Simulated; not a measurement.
# 1T-HgBrI monolayer in a perpendicular field

Wanted: the out-of-plane response of the 1T-HgBrI monolayer. A positive field points along +c.

Method: plane-wave DFT, PBE-D3(BJ), built-in PAW (set soft_1); PAW set soft_1.

Report form: the programs' logs are mostly left out.

### 1. The structure

The cell holds 3 atoms: 1 I, 1 Hg and 1 Br. Cell: a = 3.576 Å, b = 3.576 Å, c = 37.047 Å, α = 90.0°, β = 90.0°, γ = 120.0°. Vacuum lies along c.

### 2. Relaxing the slab

The starting cell is a guess, so the in-plane lattice and the atoms are relaxed first, with the slab cut off from its images along the normal.

The input, input.yaml:

```yaml
crystal:
  lattice:
    - [3.575914, 0.0, 0.0]
    - [-1.787957, 3.0968323657, 0.0]
    - [0.0, 0.0, 37.0467907673]
  atoms:
    - { symbol: I, position: [0.6666666667, 0.3333333333, 0.4588791538] }
    - { symbol: Hg, position: [0.0, 0.0, 0.5043243863] }
    - { symbol: Br, position: [0.3333333333, 0.6666666667, 0.5411208462] }
  periodic: [true, true, false]
kpoints:
  mp_grid: { grid: [12, 12, 1] }
hamiltonian:
  xc: pbe
  dispersion: d3bj
  pseudopotentials: { kind: paw, paw: { folder: soft_1 } }
scf:
  occupations: { method: fermi_dirac, width: 0.05 }
  convergence: { dr2_threshold: 1.0e-09 }
relax:
  f_tol: 0.004
  max_steps: 90
  cell: {}
output:
  write_potential: true
  write_density: true
  volumetric_format: npy
```

The run is started by

```sh
$ dft run input.yaml --threads 2 --pin off --max-ram 3072MiB --backend cpu --events-out ev --progress --plain --runs-dir out
```

The job ended after 2.4 min (2 threads of Arm Neoverse V2, shared host; peak memory 0.78 GiB).

Step by step:

```tsv
step	energy less that of the first step (eV)	largest force component (eV/Å)	volume (Å³)
1	0.0000	5.2410	410.26
2	-1.6608	2.4425	421.47
3	-2.4982	0.9131	462.97
4	-2.8102	0.2831	506.33
5	-2.8838	0.0610	540.95
6	-2.8856	0.0308	547.44
7	-2.8857	0.0079	547.44
8	-2.8857	0.0047	547.31
9	-2.8857	0.0001	547.38
10*	-2.9100	0.0003	547.38
11	-2.9149	0.0025	557.42
12	-2.9154	0.0003	563.57
13*	-2.9158	0.0004	563.57
```

Relaxation steps marked * repeat the geometry before them on a plane-wave basis chosen anew for their cell, so energy and pressure can jump there.

Forces are held to the 6 operations that the run works with; a distortion that breaks them can't arise in this run.

```tsv
cell as run	before	after	change
a (Å)	3.576	4.191	+17.2 %
b (Å)	3.576	4.191	+17.2 %
```

The atoms that moved most (Å, along periodic axes as changes of fractional coordinates times the final cell, across vacuum about the mean position):

```tsv
atom	dx	dy	dz	length
Br3	0.000	0.000	0.167	0.167
I1	0.000	0.000	-0.135	0.135
Hg2	0.000	0.000	-0.032	0.032
```

The relaxed structure:

```
I Hg Br
1.0
     4.19114    0.00000    0.00000
    -2.09557    3.62963    0.00000
     0.00000    0.00000   37.04679
I Hg Br
1 1 1
Direct
  0.66667 0.33333 0.45523
  0.00000 0.00000 0.50345
  0.33333 0.66667 0.54564
```

The lattice constant a goes from 3.576 to 4.191 Å.

### 3. Atoms held, field 0

A sawtooth potential applies the field, turning back in the middle of the vacuum. With the dipole correction the typed value is the field outside the slab. The induced dipole is small, so the SCF threshold is tight.

The cell differs from the one that the last finished run ended in (c 37.047 → 21.349 Å).

The input, input.yaml:

```yaml
crystal:
  lattice:
    - [4.19114129, 0.0, 0.0]
    - [-2.095570645, 3.629634828, 0.0]
    - [0.0, 0.0, 21.3493853055]
  atoms:
    - { symbol: I, position: [0.6666666667, 0.3333333333, 0.4215578046] }
    - { symbol: Hg, position: [0.0, 0.0, 0.5052384078] }
    - { symbol: Br, position: [0.3333333333, 0.6666666667, 0.5784421954] }
kpoints:
  mp_grid: { grid: [18, 18, 1] }
  band_path:
    path: [[0, 0, 0], [0.5, 0, 0], [0.33333333, 0.33333333, 0], [0, 0, 0]]
    npoints: 16
hamiltonian:
  xc: pbe
  dispersion: d3bj
  pseudopotentials: { kind: paw, paw: { folder: soft_1 } }
scf:
  occupations: { method: fermi_dirac, width: 0.02585 }
  convergence: { dr2_threshold: 1.0e-10 }
efield:
  axis: 3
  dipole_correction: true
  ramp_position: 0.97
  ramp_width: 0.06
  amplitude: 0
output:
  dos: { projected: true, e_range: [-6, 5] }
  write_potential: true
  write_density: true
  volumetric_format: npy
  elf: true
```

The job ended after 25 s (2 threads; peak memory 0.71 GiB; 49 s of CPU time).

Numbers from this step:

```
gap on the k-mesh                  : 1.576 eV
dipole along the normal            : -0.03989 e·Å
gap along the path                 : 1.576 eV
smallest direct gap along the path : 1.689 eV
step between the vacuum levels     : 0.4744 eV
ionisation energy, upper face      : 6.507 eV
electron affinity, upper face      : 4.932 eV
ionisation energy, lower face      : 6.033 eV
gap, the smaller of path and mesh  : 1.576 eV
```

Running mean over a fixed 2.5 Å (it still follows the layers) of the planar mean; the ramp of the sawtooth is left out. Table of electron's electrostatic potential energy less the Fermi level by z:

```tsv
z (Å)	electron's electrostatic potential energy less the Fermi level (eV)
3.0	5.24
3.5	5.24
4.0	5.24
4.5	5.24
5.0	5.24
5.5	5.23
6.0	5.20
6.5	5.06
7.0	4.42
7.5	2.72
8.0	0.755
8.5	-1.11
9.0	-2.53
9.5	-3.98
10.0	-4.40
10.5	-4.05
11.0	-4.04
11.5	-4.41
12.0	-3.26
12.5	-1.27
13.0	0.416
13.5	2.37
14.0	4.41
14.5	5.43
15.0	5.66
15.5	5.70
16.0	5.71
16.5	5.72
17.0	5.72
17.5	5.72
18.0	5.72
```

The density of states has structure finer than the step of the table below, so its rows give means over 0.25 eV, whole bins alone (the curve runs from -6 to 2.77 eV). Peaks (eV: height): -5.060: 10.7, -2.660: 7.78, -2.030: 7.79, -1.560: 7.75, -1.340: 10.2, 1.280: 9.48, 1.390: 8.23.

Density of states against energy, zero at the Fermi level of the run, which the smearing sets inside the gap; means over each step:

energy (eV), density of states (states/eV a cell) and a bar:
```
    -5.50        0.0 
    -5.25        0.8 ####
    -5.00        5.2 #############################
    -4.75        2.0 ###########
    -4.50        0.0 
    -4.25        0.0 
    -4.00        0.0 
    -3.75        1.5 #########
    -3.50        2.4 ##############
    -3.25        1.8 ##########
    -3.00        2.7 ###############
    -2.75        4.6 ##########################
    -2.50        4.6 ##########################
    -2.25        2.9 ################
    -2.00        3.0 #################
    -1.75        1.6 #########
    -1.50        5.3 ##############################
    -1.25        5.0 ############################
    -1.00        2.6 ###############
    -0.75        0.4 ##
    -0.50        0.0 
    -0.25        0.0 
     0.00        0.0 
     0.25        0.0 
     0.50        0.0 
     0.75        0.4 ##
     1.00        1.9 ###########
     1.25        4.6 ##########################
     1.50        1.7 #########
     1.75        0.0
```

Projected DOS per atom over height of the atomic layer and energy from the Fermi level. Layers: I Hg Br from below.

Values in states/eV, 22 rows by 3 columns, each cell a mean:
```
0.00 0.00 0.00
0.00 0.00 0.00
0.00 0.00 0.00
0.78 1.35 0.63
0.53 1.00 0.45
0.02 0.04 0.02
0.00 0.00 0.00
0.00 0.00 0.00
0.02 0.00 0.00
1.98 0.16 0.45
3.43 0.43 1.95
1.01 0.13 1.19
1.03 0.07 2.03
1.81 0.11 2.97
1.06 0.09 1.58
0.88 0.07 1.01
0.50 0.02 0.53
0.00 0.00 0.00
0.23 0.35 0.22
0.96 2.09 1.10
0.00 0.00 0.00
0.00 0.00 0.00
```
Columns: height of the atomic layer (Å) from 9 to 12.3 (not evenly spaced); rows upwards: energy from the Fermi level (eV) from -5.96 to 2.77.

The electronic bands at the labelled points (eV, zero at the Fermi level of the run, which the smearing sets inside the gap):

```tsv
point	band 19	band 20	band 21	band 22	band 23	band 24	band 25	band 26
Γ	-1.85	-1.85	-0.79	-0.79	0.90	3.74	4.89	5.35
halfway	-2.24	-2.19	-1.66	-1.00	1.36	4.31	5.37	5.83
M	-2.67	-2.59	-1.37	-1.11	0.78	4.30	5.77	6.23
halfway	-2.94	-2.70	-1.52	-1.35	1.11	4.95	5.73	6.17
K	-3.20	-3.08	-1.69	-1.39	1.29	5.18	5.71	6.77
halfway	-2.75	-2.12	-1.56	-1.28	1.44	4.85	5.18	5.96
Γ	-1.85	-1.85	-0.79	-0.79	0.90	3.74	4.89	5.35
```

Valence density in the ca plane at fractional y = 0.000, with atoms of Hg within 0.2 Å of it. It is the smooth field of the valence electrons, not physical close to the nuclei.

Ten steps, logarithmic in the rise over the least value, from '0' (0 e/Å³) to '9' (15 e/Å³), each cell a mean:
```
00000000000000001368986200000000000000000000
00000000000000001246764100000000000000000000
00000000000000111123332110000000000000000000
00000000000001111111111111000000000000000000
00000000000001222110001121100000000000000000
00000000000001222110001121100000000000000000
00000000000001122111111111100000000000000000
00000000000000111112221111000000000000000000
00000000000000011135542100000000000000000000
00000000000000001258875200000000000000000000
00000000000000001379996210000000000000000000
```
Columns run along c (16.0 Å, from fractional 0.17 to 0.92 of the cell), rows up along a (4.2 Å). Atoms in or near the plane, at fractional coordinates: Hg at (0.51, 0.00).

ELF in the ca plane at fractional y = 0.000, with atoms of Hg within 0.2 Å of it. It is the smooth field of the valence electrons, not physical close to the nuclei.

Ten even steps from '0' (0.00) to '9' (0.76), each cell a mean:
```
00000000000000012357865310000000000000000000
00000000000001112245654211000000000000000000
00000000000135554223432233321000000000000000
00000000002468987522112577653100000000000000
00000000013689999741014899874200000000000000
00000000013689999841015899974200000000000000
00000000012579998631113688863100000000000000
00000000001356776322222355531000000000000000
00000000000012332234543211110000000000000000
00000000000000012356665210000000000000000000
00000000000000002467975310000000000000000000
```
Columns run along c (16.0 Å, from fractional 0.17 to 0.92 of the cell), rows up along a (4.2 Å). Atoms in or near the plane, at fractional coordinates: Hg at (0.51, 0.00).

Electrostatic potential energy in the ca plane at fractional y = 0.000, with atoms of Hg within 0.2 Å of it. With pseudopotentials it is smooth inside the atoms' cores, unlike the true potential.

Ten even steps from '0' (-30 eV) to '9' (4 eV), each cell a mean:
```
99999999999999999999983000027999999999999999
99999999999999999999986200168999999999999999
99999999999999999999988755689999999999999999
99999999999999999998888888899999999999999999
99999999999999999987788999998889999999999999
99999999999999999987788999998889999999999999
99999999999999999988888999998899999999999999
99999999999999999998888877889999999999999999
99999999999999999999987421478999999999999999
99999999999999999999984000048999999999999999
99999999999999999999982000027999999999999999
```
Columns run along c (16.0 Å, from fractional 0.09 to 0.84 of the cell; values clipped at the 3rd and 97th percentile), rows up along a (4.2 Å). Atoms in or near the plane, at fractional coordinates: Hg at (0.51, 0.00).

The gap is 1.58 eV, with the valence edge 6.51 eV and the conduction edge 4.93 eV under the upper vacuum level. Spin-orbit coupling, left out in this run, matters for the bands of elements this heavy.

### 4. Atoms held, field 0.1 V/Å

Changes to input.yaml since step 3:

```diff
@@ -24,7 +24,6 @@
   dipole_correction: true
-  ramp_position: 0.97
-  ramp_width: 0.06
-  amplitude: 0
+  ramp_position: 0.9485
+  ramp_width: 0.0941
+  amplitude: 0.1
 output:
-  dos: { projected: true, e_range: [-6, 5] }
   write_potential: true
@@ -32,2 +31 @@
   volumetric_format: npy
-  elf: true
```

Wall time 26 s (2 threads); peak memory 0.69 GiB; 51 s of CPU time.

The dipole is 0.00386 e·Å, 0.0437 e·Å from its value without field, and the gap 1.586 eV.

### 5. Atoms held, field -0.1 V/Å

Changes to input.yaml since step 4:

```diff
@@ -26,3 +26,3 @@
   ramp_width: 0.0941
-  amplitude: 0.1
+  amplitude: -0.1
 output:
```

Run time: 26 s. Hardware: 2 threads; peak memory 0.68 GiB.

The dipole is -0.0836 e·Å, -0.0437 e·Å from its value without field, and the gap 1.565 eV.

### 6. Response, atoms held

This step: plane-wave DFT, PBE-D3(BJ), built-in PAW (set soft_1); response to a field along the normal, atoms held; PAW set soft_1.

The dipoles give the slope, and the difference of two potentials shows where the field is screened.

Numbers from this step:

```
equivalent conductor thickness p/(ε₀AE) : 5.202 Å
distance between the outer atoms        : 3.349 Å
```

Dipole of the cell against applied field:

```tsv
applied field (V/Å)	dipole of the cell (e·Å)
-0.1000	-0.0836
0.0000	-0.0399
0.1000	0.00386
```

Local field over the applied field, running mean. From the potentials at -0.1 and 0.1 V/Å; running mean over 2.5 Å. The local field over applied field by z:

z (Å), local field over applied field and a bar:
```
      4.5      0.998 ##############################
      5.0      0.995 ##############################
      5.5      0.985 ##############################
      6.0      0.958 #############################
      6.5      0.895 ###########################
      7.0      0.775 #######################
      7.5      0.614 #################
      8.0      0.439 ############
      8.5      0.273 ######
      9.0      0.150 ##
      9.5      0.096 
     10.0      0.088 
     10.5      0.093 
     11.0      0.104 #
     11.5      0.127 #
     12.0      0.172 ###
     12.5      0.270 ######
     13.0      0.420 ###########
     13.5      0.590 #################
     14.0      0.750 ######################
     14.5      0.878 ##########################
     15.0      0.952 ############################
     15.5      0.983 #############################
     16.0      0.995 ##############################
     16.5      0.998 ##############################
     17.0      1.000 ##############################
```

Electrons, planar mean, per unit field. Induced electron density against z:

```tsv
z (Å)	induced electron density (e/Å³ per V/Å)
4.5	6.3e-6
5.0	2.1e-5
5.5	6.6e-5
6.0	2.0e-4
6.5	5.4e-4
7.0	0.00136
7.5	0.00276
8.0	0.00334
8.5	0.00157
9.0	7.7e-4
9.5	6.0e-5
10.0	-7.1e-4
10.5	-6.4e-4
11.0	4.6e-4
11.5	4.8e-4
12.0	-5.9e-4
12.5	-0.00125
13.0	-0.00276
13.5	-0.00310
14.0	-0.00163
14.5	-6.4e-4
15.0	-2.2e-4
15.5	-7.2e-5
16.0	-2.1e-5
16.5	-6.1e-6
17.0	-1.7e-6
```

The smaller of the gaps on the path and on the k-mesh, counted as 0 under 0.03 eV. Gap against applied field:

```tsv
applied field (V/Å)	gap (eV)
-0.1000	1.57
0.0000	1.58
0.1000	1.59
```

By hand: between -0.1 and 0.1 V/Å the dipole changes by 0.08746 e·Å, a slope of 0.4373 e·Å²/V. A perfect conductor of thickness t has p = ε₀AEt, so t = 180.95 × 0.4373 / 15.212 = 5.20 Å (e/ε₀ = 180.95 V·Å, A in Å²).

The induced dipole is that of a conductor 5.20 Å thick.

### 7. What came out

```yaml
gap_without_field: 1.58 eV
ionisation_energy_upper_face: 6.51 eV
electron_affinity_upper_face: 4.93 eV
step_between_the_vacuum_levels: 0.474 eV
equivalent_conductor_thickness_atoms_held: 5.20 Å
```

What this shows: The induced dipole equals that of a perfect conductor 5.20 Å thick, while the outer atoms lie 3.35 Å apart; an out-of-plane ε follows only once a thickness t is chosen, by 1 − 1/ε = 5.20 Å / t. The two faces differ: the vacuum level above lies 0.47 eV higher than the one below. The gap goes from 1.58 eV to 1.57 eV at -0.1 V/Å. Semilocal functionals give gaps that are too small, and excitons are not included. Spin-orbit coupling is left out, which matters for the bands of elements this heavy.

[Logs are printed without paths, hosts, clocks, repeated set-up lines and the standing remarks that a program may print on its own settings, such as how far it seeks lower states.]

[Hosts, paths, dates, database ids (printed as entryN), source tags and the programs' standing remarks are cut or masked in the printed files.]

[Maps of the electrostatic potential energy from the program leave out the sawtooth potential of an applied field or a dipole correction, so their vacuum need not be flat; planar profiles and work functions include it.]
